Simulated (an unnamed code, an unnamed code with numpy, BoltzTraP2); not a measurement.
# What limits the mobility in Sr2SeO (invented, alpha-NaFeO2 type)

Estimate the carrier mobilities of Sr2SeO (invented, alpha-NaFeO2 type) from masses, dielectric constants, phonons and deformation potentials. The cell was relaxed beforehand at this level; its volume lies 4.4 % under that of the starting entry.

Main program and level: unnamed code; DFT PBEsol, scalar-relativistic, plane waves, PAW.

## Step 1: Starting point

It takes space group R-3m (No. 166, trigonal). Conventional cell: a = 3.965 Å, b = 3.965 Å, c = 19.928 Å, α = 90.00°, β = 90.00°, γ = 120.00°. Nearest to O lie 6 Sr at 2.68 Å. Nearest to Se lie 6 Sr at 2.99 Å. Nearest to Sr lie 3 O at 2.68 Å and 3 Se at 2.99 Å. Farther neighbours and most contacts between anions are not listed.

## Step 2: Tight relaxation

The runs that follow take small differences, which need a base closer to rest than an ordinary relaxation gives.

File input.yaml:

```yaml
crystal:
  lattice:
    - [1.9825447526, 1.1446229136, 6.6425083671]
    - [-1.9825447526, 1.1446229136, 6.6425083671]
    - [0.0, -2.2892453261, 6.6425084534]
  atoms:
    - { symbol: O, position: [1.0, 0.0, 0.0] }
    - { symbol: Se, position: [0.5, 0.5, 0.5] }
    - { symbol: Sr, position: [0.2634344076, 0.2634344076, 0.2634344076] }
    - { symbol: Sr, position: [0.7365655924, 0.7365655924, 0.7365655924] }
kpoints:
  mp_grid: { grid: [9, 9, 9] }
hamiltonian:
  xc: pbesol
scf:
  occupations: { method: fixed }
output:
  forces: true
  stress: true
  eigenvalues: true
  write_density: true
  write_potential: true
  elf: true
  volumetric_format: npy
relax:
  adjacent_minimum: "off"
  f_tol: 0.001
  max_steps: 60
  cell: { stress_tol: 0.01 }
```

On the command line:

```console
> dft run input.yaml --threads 2 --pin off --max-ram 5120MiB --backend cpu --events-out ev --progress --plain --runs-dir out
```

Numbers of over 12 decimals in the logs are rounded to 6 here.

Output:

```text
[...]
cell:  # Å, volume = 90.4368 Å³
    - [1.982491, 1.144592, 6.642507]
    - [-1.982491, 1.144592, 6.642507]
    - [0, -2.289183, 6.642507]
  atoms:
    - { symbol: O, position: [1.0, -1.1102230246251565e-16, -5.551115123125783e-17] }
    - { symbol: Se, position: [0.5, 0.5, 0.500000] }
    - { symbol: Sr, position: [0.263453, 0.263453, 0.263453] }
    - { symbol: Sr, position: [0.736547, 0.736547, 0.736547] }
[key lines of the parts left out:]
SCF converged after 7 iterations
Free energy (F): -12976.067884 eV
Fermi energy:    8.197690 eV
P = ⅓ Tr σ = 0.0000 GPa (0.000 kbar)
```

Run time: 21 s. Hardware: 2 threads of Arm Neoverse V2, shared host; peak memory 0.47 GiB.

Little changed from the start: no atom moved by 0.005 Å and no cell edge by 0.1 %.

Numbers from this step:

```
free energy                         : -12976.0679 eV
pressure                            : 4.43e-5 GPa
energy per atom                     : -3244.0170 eV
volume per atom                     : 22.61 Å³
VBM k                               : 0, 0, 0
CBM k                               : 0.1111, -0.4444, -0.4444
gap on the ground-state mesh        : 1.818 eV
direct gap on the ground-state mesh : 2.262 eV
```

## Step 3: Effective masses

Central differences along 13 directions give the curvature at each extremum. Two step lengths are used, which the caption names.

File input.yaml:

```yaml
crystal:
  lattice:
    - [1.9824907714, 1.1445917475, 6.642506815]
    - [-1.9824907714, 1.1445917475, 6.642506815]
    - [0.0, -2.2891829941, 6.6425069013]
  atoms:
    - { symbol: O, position: [1.0, 0.0, 0.0] }
    - { symbol: Se, position: [0.5, 0.5, 0.5] }
    - { symbol: Sr, position: [0.2634526532, 0.2634526532, 0.2634526532] }
    - { symbol: Sr, position: [0.7365473468, 0.7365473468, 0.7365473468] }
kpoints:
  mp_grid: { grid: [9, 9, 9] }
hamiltonian:
  xc: pbesol
scf:
  occupations: { method: gaussian, width: 0.01 }
  n_extra_bands: 10
output:
  eigenvalues: true
  eigenstates:
    kpoints:
      - [0.0, -0.5, -0.5]
      - [0.002524186, -0.502524186, -0.5]
      - [0.001457339, -0.498542661, -0.502914678]
      - [0.008457502, -0.491542498, -0.491542498]
      - [0.002815363, -0.500754374, -0.502060989]
      - [0.000754374, -0.502815363, -0.497939011]
      - [0.007765226, -0.495804512, -0.494019643]
      - [-0.004195488, -0.507765226, -0.505980357]
      [... 151 more points cut here ...]
checkpoint:
  read: start.run
  write: ck
  compress: false
  write_wavefunctions: false
  write_every: 100000
```

Output:

```text
Warning: checkpoint.read: basis.xc_grid differs: saved 2, current 1 (points along each axis for each point of the dense box; where the key is left out runs that use forces, runs that use the stress, dielectric runs by a finite field, finite-displacement phonons, runs of phonons.displacement_patterns under a GGA or a meta-GGA, phonons by method: dfpt, dielectric runs by the response, runs on support functions, runs on [...]
[...]
--- Band table (eV; the first three rows and the last of 85) ---
  k-point 0: bands = [... 17 lower, 6.0561, 7.3390, 8.1977, 8.1977, 10.4600, 12.3548, 12.3548, 12.3602, ... 6 higher]
  k-point 1: bands = [... 17 lower, 6.0846, 7.1910, 7.6588, 8.0839, 10.8266, 12.0524, 12.6664, 12.7846, ... 6 higher]
  k-point 2: bands = [... 17 lower, 6.1494, 6.7282, 7.0544, 7.8427, 11.3933, 11.6458, 12.8970, 13.3026, ... 6 higher]
  k-point 84: bands = [... 17 lower, 6.1531, 6.4972, 7.6416, 7.9287, 11.3164, 12.1727, 12.7707, 13.0713, ... 6 higher]
[key lines of the parts left out:]
SCF converged after 7 iterations
Free energy (F): -12976.067902 eV
Fermi energy:    9.106911 eV
```

Wall time 11 s (2 threads); peak memory 0.46 GiB.

Numbers from this step:

- gap: 1.776 eV
- least direct gap at the extrema: 2.262 eV

Principal masses from central differences at 0.008 and 0.03 1/Å; none where several bands meet, where no mass tensor could be fitted or where the gap at the point is too small for a parabola. Band extrema:

```csv
band,point,k1,k2,k3,valleys in the zone,degeneracy,E - E_VBM (eV),direct gap there (eV),m1 (m_e),m2 (m_e),m3 (m_e),DOS mass of one valley (m_e),conductivity mass (m_e),non-parabolicity (1/eV)
conduction,F,0,-0.5,-0.5,3,1,1.776,2.373,0.285,0.366,1.36,0.521,0.43,-
conduction,Γ,0,0,0,1,1,2.262,2.262,0.25,0.334,0.334,0.303,0.3,-
valence,Γ,0,0,0,1,2,0,2.262,-,-,-,-,-,-
```

The refined gap is 1.776 eV, 43 meV under the value on the ground-state mesh, which misses an extremum.

## Step 4: Deformation potentials

Levels of different cells share no zero. Differences between bands need none; single edges are taken against a deep semicore band.

This step: DFT PBEsol, scalar-relativistic, plane waves, PAW (unnamed code with numpy post-processing).

Numbers from this step:

```yaml
modulus_for_uniform_scaling_voigt: 61.3 GPa
conduction_volume_potential: 2.028 eV, from the deepest semicore band
valence_volume_potential: -0.678 eV, from the deepest semicore band
longitudinal_constants: 96.1, 96.1, 109.7 GPa, along x, y and z of the run's Cartesian frame, ions relaxed
effective_acoustic_potentials: 2.19, 2.83 eV, electrons and holes, as the scattering model takes them: the volume part, with a shear part where a uniaxial potential or b and d were obtained; below cubic symmetry the r.m.s. over the strain directions that were run, each counted once
bulk_modulus: 61.2 GPa
volume_deformation_potential_of_the_gap: 2.705 eV, dE_gap/dlnV
pressure_coefficient_of_the_gap: -45.3 meV/GPa
```

Central differences at +-0.005; hydro per unit volume strain; mean over a degenerate set; potential at the nuclei: smooth potential under a Gaussian of 0.2 Å, mean over atoms; neither reference gives absolute potentials. Deformation, by row:

```csv
strain,band,point,kx (Å⁻¹),ky (Å⁻¹),kz (Å⁻¹),"dE/d(strain), from the electrostatic potential at the nuclei (eV)",the same from the deepest semicore band (eV),lowest branch less the mean (eV),highest branch less the mean (eV)
hydro,conduction,F,0.792,0.457,-0.315,-,2.028,-,-
hydro,conduction,Γ,0,0,0,-,-4.397,-,-
hydro,valence,Γ,0,0,0,-,-0.678,0,0
xx,conduction,F,0.792,0.457,-0.315,-,3.679,-,-
xx,conduction,F,0,-0.915,-0.315,-,1.115,-,-
xx,conduction,Γ,0,0,0,-,-2.086,-,-
xx,valence,Γ,0,0,0,-,-1.966,-2.907,2.907
zz,conduction,F,0.792,0.457,-0.315,-,0.423,-,-
zz,conduction,Γ,0,0,0,-,-9.05,-,-
zz,valence,Γ,0,0,0,-,1.931,0,0
```

One per cent more volume, by uniform scaling, moves the gap of 1.78 eV by +27 meV.

## Step 5: Zone-centre phonons and dielectric response

Polar scattering is set by the two dielectric constants and the longitudinal optical modes, which linear response at the zone centre gives.

This step: DFT PBEsol, scalar-relativistic, plane waves, PAW (unnamed code).

input.yaml, the sections that differ from step 3:

```yaml
scf:
  occupations: { method: fixed }
output:
  eigenvalues: true
phonons:
  method: dfpt
  dielectric: true
  rigid_motions: translations
# crystal, kpoints, hamiltonian: as in step 3
# checkpoint: removed
```

Output:

```text
[...]
Crystal: 4 atoms, lattice volume = 90.437 Å³
Basis set: ecut = 420 eV, 1775 PW (Γ), exchange–correlation on 96×96×96 points (8 copies of the dense FFT grid, shifted against one another)
Bands: 26, of which v1, the nominal top of the filled ones, is band 21 counted from 1 (20 counted from 0)
Symmetry: 12 space group operations
k-points: 205 of 729 (irreducible under 2 space group operations, time reversal used)
[...]
optical modes at Γ + LO–TO along q̂ = [1.0000, 0.0000, 0.0000]:
      ω (cm⁻¹)  modes    IR ((D/Å)²/amu)
[...]
optical modes at Γ + LO–TO along q̂ = [0.0000, 1.0000, 0.0000]:
      ω (cm⁻¹)  modes    IR ((D/Å)²/amu)
[...]
optical modes at Γ + LO–TO along q̂ = [0.0000, 0.0000, 1.0000]:
      ω (cm⁻¹)  modes    IR ((D/Å)²/amu)
[...]
161.82      2            12.7125
        192.76      1             0.0000
        211.98      1             1.2780
        365.36      1            15.2018
[key lines of the parts left out:]
SCF converged after 9 iterations
Free energy (F): -12976.067884 eV
Fermi energy:    8.197690 eV
```

The job ended after 5.6 min (2 threads; peak memory 2.2 GiB; 11 min of CPU time).

Numbers from this step:

- point group: -3m

ε∞:

```
5.11 0.00 0.00
0.00 5.11 0.00
0.00 0.00 4.97
```

ε₀ (ions relaxed, fixed cell):

```
21.55  0.00  0.00
 0.00 21.55  0.00
 0.00  0.00 15.31
```

Born charge (rows field, columns displacement) (e), principal values of the symmetric part by kind of site:

```csv
atom,atoms with these values,low,middle,high,mean
O1,1,-2.83,-2.64,-2.64,-2.70
Se2,1,-2.26,-2.21,-2.21,-2.22
Sr3,2,2.42,2.42,2.55,2.46
```

In full for O1:

```
-2.64  0.00  0.00
 0.00 -2.64  0.00
 0.00  0.00 -2.83
```

No LO-TO term; unit eigenvectors of the mass-weighted matrix. The modes at Γ (shares of kinetic energy by element, %):

```csv
mode,frequency (cm⁻¹),symmetry,O %,Se %,Sr %
1,0.0,-,6,29,65
2,0.0,-,6,29,65
3,0.0,-,6,29,65
4,97.2,Eg,0,0,100
5,97.2,Eg,0,0,100
6,134.2,Eu,8,56,35
7,134.2,Eu,8,56,35
8,161.8,-,86,14,0
9,161.8,-,86,14,0
10,162.4,-,8,57,35
11,192.8,A1g,0,0,100
12,271.8,A2u,86,14,0
```

Displacements in mode 4 (97.2 cm⁻¹), the largest set to 1:
```
O1   0.00  0.00  0.00
Se2  0.00  0.00  0.00
Sr3  0.15  1.00  0.00
Sr4 -0.15 -1.00  0.00
```

Displacements in mode 12 (271.8 cm⁻¹), the largest set to 1:
```
O1   0.00  0.00  1.00
Se2  0.00  0.00 -0.18
Sr3  0.00  0.00 -0.01
Sr4  0.00  0.00 -0.01
```

The ions raise the dielectric constant from 5.06 to 19.5, as means over the axes. At Γ itself the modes leave out the LO-TO term; with it the longitudinal polar modes lie above their transverse partners.

## Step 6: Models fed with these numbers

The masses and dielectric data now enter closed formulas: Feynman's polaron for polar coupling, and, with the potentials and the stiffness, relaxation times for acoustic, polar and impurity scattering.

This step: DFT PBEsol, scalar-relativistic, plane waves, PAW (unnamed code with numpy post-processing).

Numbers from this step:

```yaml
electron_hydrogenic_level: 15.4 meV, effective-mass donor or acceptor, conductivity mass and static constant
electron_bohr_radius: 24 Å
hole_hydrogenic_level: 33 meV, effective-mass donor or acceptor, conductivity mass and static constant
hole_bohr_radius: 11.2 Å
froehlich_estimate_of_the_gap_shift: -182.4 meV, zero-point, weak-coupling estimate
wannier_exciton_binding: 155, 10.5 meV, with eps_inf and with eps_static
```

Parabolic valleys; elastic rates added, polar scattering with in-scattering (Rode's ladder). Electrons at 300 K, model:

```csv
n = N_ionised (cm^-3),mobility (cm²/Vs),|S| (uV/K),conductivity (S/cm),power factor (uW/cm K²)
1.00e15,56.9,1059,0.00912,0.0102
1.00e16,56.8,861,0.091,0.0674
1.00e17,56,663,0.898,0.395
1.00e18,52.8,469,8.45,1.86
1.00e19,45.9,282,73.5,5.84
1.00e20,42,126,673,10.7
```

Parabolic valleys; elastic rates added, polar scattering with in-scattering (Rode's ladder). Holes at 300 K, model:

```csv
n = N_ionised (cm^-3),mobility (cm²/Vs),|S| (uV/K),conductivity (S/cm),power factor (uW/cm K²)
1.00e15,18.9,1108,0.00302,0.00371
1.00e16,18.8,910,0.0302,0.025
1.00e17,18.7,712,0.299,0.152
1.00e18,17.9,517,2.87,0.767
1.00e19,15.9,327,25.5,2.73
1.00e20,13.8,159,221,5.6
```

Isotropic Froehlich model, one effective LO mode; binding, v, w, mass and radius near 0 K, while the mobility takes v and w at 300 K. Polarons, by row:

```csv
carrier,Froehlich alpha,alpha hw (meV),Feynman binding energy (meV),v,w,model mass v²/w² (band masses),radius (Å),Hellwarth mobility at 300 K (cm²/Vs)
electron,1.98,76.4,78.9,3.2,2.67,1.43,24.3,29.2
hole,2.75,106,111,3.33,2.55,1.71,14.6,8.21
```

300 K, model. Table of mobility by carriers; values in cm²/Vs:

```csv
carriers (cm^-3),"electron, mobility","hole, mobility"
1.0e15,56.9,18.9
1.0e16,56.8,18.8
1.0e17,56,18.7
1.0e18,52.8,17.9
1.0e19,45.9,15.9
1.0e20,42,13.8
```

Models at n = N_ionised = 1e16 cm^-3; no intervalley or optical deformation scattering. The electron mobility by temperature; values in cm²/Vs:

```csv
temperature (K),Hellwarth polaron,acoustic,polar optical,impurity,total
100,288,41200,1760,33300,1500
150,87.9,22400,343,54100,330
200,50.1,14600,142,77000,139
300,29.2,7930,57.4,1.3e5,56.8
400,22.4,5150,37.1,1.8e5,36.8
500,19,3680,29,2.5e5,28.7
700,15.5,2220,22.1,3.8e5,21.8
```

Models at n = N_ionised = 1e16 cm^-3; no intervalley or optical deformation scattering. The hole mobility by temperature; values in cm²/Vs:

```csv
temperature (K),Hellwarth polaron,acoustic,polar optical,impurity,total
100,79.8,4340,592,19500,479
150,24.3,2360,116,32100,108
200,13.9,1530,47.9,46000,46
300,8.21,835,19.3,77000,18.8
400,6.41,542,12.5,1.1e5,12.2
500,5.52,388,9.77,1.5e5,9.5
700,4.61,234,7.44,2.3e5,7.15
```

Formulas: α = (e²/4πε₀ħ)(1/ε∞ − 1/ε₀)√(m/2ħω) with the density-of-states mass of one valley; Feynman's variational v and w at temperature (Ōsaka), with Hellwarth's mobility on the conductivity mass; acoustic rate ∝ D² kT g(E)/C; Brooks–Herring impurities; elastic rates added at each energy, and the polar term solved with its in-scattering on Rode's ladder of energies E ± ħω; hydrogenic level 13.6 eV · m/ε₀² on the conductivity mass. The relaxation-time rows were computed again from the same inputs, since a first pass had left out the in-scattering and read low.

The models took:

| Item | Value |
| --- | --- |
| masses from | DFT PBEsol, scalar-relativistic, plane waves, PAW  |
| coupling from | DFT PBEsol, scalar-relativistic, plane waves, PAW  |
| ε∞ | 5.064  |
| ε static | 19.47  |
| LO energy | 38.57 meV, effective (Hellwarth-Biaggio B) |
| longitudinal modulus | 100.6 GPa |
| potential reference | deepest semicore band  |
| electron DOS mass | 0.521 m_e, one valley and band |
| electron conductivity mass | 0.43 m_e |
| electron valleys or bands | 3  |
| electron deformation potential | 2.19 eV (0.5 at least) |
| hole DOS mass | 1 m_e, one valley and band |
| hole conductivity mass | 0.919 m_e |
| hole valleys or bands | 2  |
| hole deformation potential | 2.83 eV (0.5 at least) |

## Step 7: Results

| Item | Value |
| --- | --- |
| electron polaron | α = 1.98, binding 78.9 meV, Hellwarth mobility (polar modes) 29.2 cm²/Vs at 300 K |
| hole polaron | α = 2.75, binding 111 meV, Hellwarth mobility (polar modes) 8.21 cm²/Vs at 300 K |
| electron mobility, model, 300 K, 1e17 cm⁻³ | 56 cm²/Vs |
| hole mobility, model, 300 K, 1e17 cm⁻³ | 18.7 cm²/Vs |
| electron hydrogenic level | 15.4 meV, effective-mass donor or acceptor, conductivity mass and static constant |
| electron bohr radius | 24 Å |
| hole hydrogenic level | 33 meV, effective-mass donor or acceptor, conductivity mass and static constant |
| hole bohr radius | 11.2 Å |
| Fröhlich estimate of the gap shift | -182.4 meV, zero-point, weak-coupling estimate |
| Wannier exciton binding | 155, 10.5 meV, with eps_inf and with eps_static |

The relaxation-time mobilities include in-scattering, computed again from the inputs after a first pass without it. Both carriers couple with intermediate strength, and form large polarons of raised mass. The continuum model cannot tell whether a carrier traps itself on a few atoms, as holes do in many halides and oxides. Two models stand side by side: the polaron model dresses the carrier and counts polar modes alone, while the relaxation-time model keeps the bare mass and adds acoustic and impurity scattering, so their mobilities need not agree. Hellwarth's formula also reads low where kT is well under the phonon energy, by about 3kT/2ħω. For electrons at 300 K and 1e16 cm⁻³ the polar optical scattering limits the model's mobility. For holes at 300 K and 1e16 cm⁻³ the polar optical scattering limits the model's mobility. The masses differ strongly by direction, which one averaged mobility hides. These are closed-form models on parabolic, isotropic bands, good for trends. They leave out intervalley, optical deformation and piezoelectric scattering, so where polar coupling is weak the mobilities can be several times too high, for holes up to ten times. Semilocal functionals usually give gaps that are too small, and light masses that are too light along with them. Spin–orbit coupling is left out, which can shift and split bands of the heavier elements. The structure was built on a prototype and is not known to exist; its stability against other structures was not tested. Heavy hole masses rest on level differences of a few meV, which the changing plane-wave count disturbs at this cutoff; they can be off by a quarter.

[Launcher and loader lines and one remark on files are left out of these logs.]

[Logs are printed without paths, hosts, clocks, repeated set-up lines and the standing remarks that a program may print on its own settings, such as how far it seeks lower states.]

[Hosts, paths, dates, database ids (printed as entryN), source tags and the programs' standing remarks are cut or masked in the printed files.]
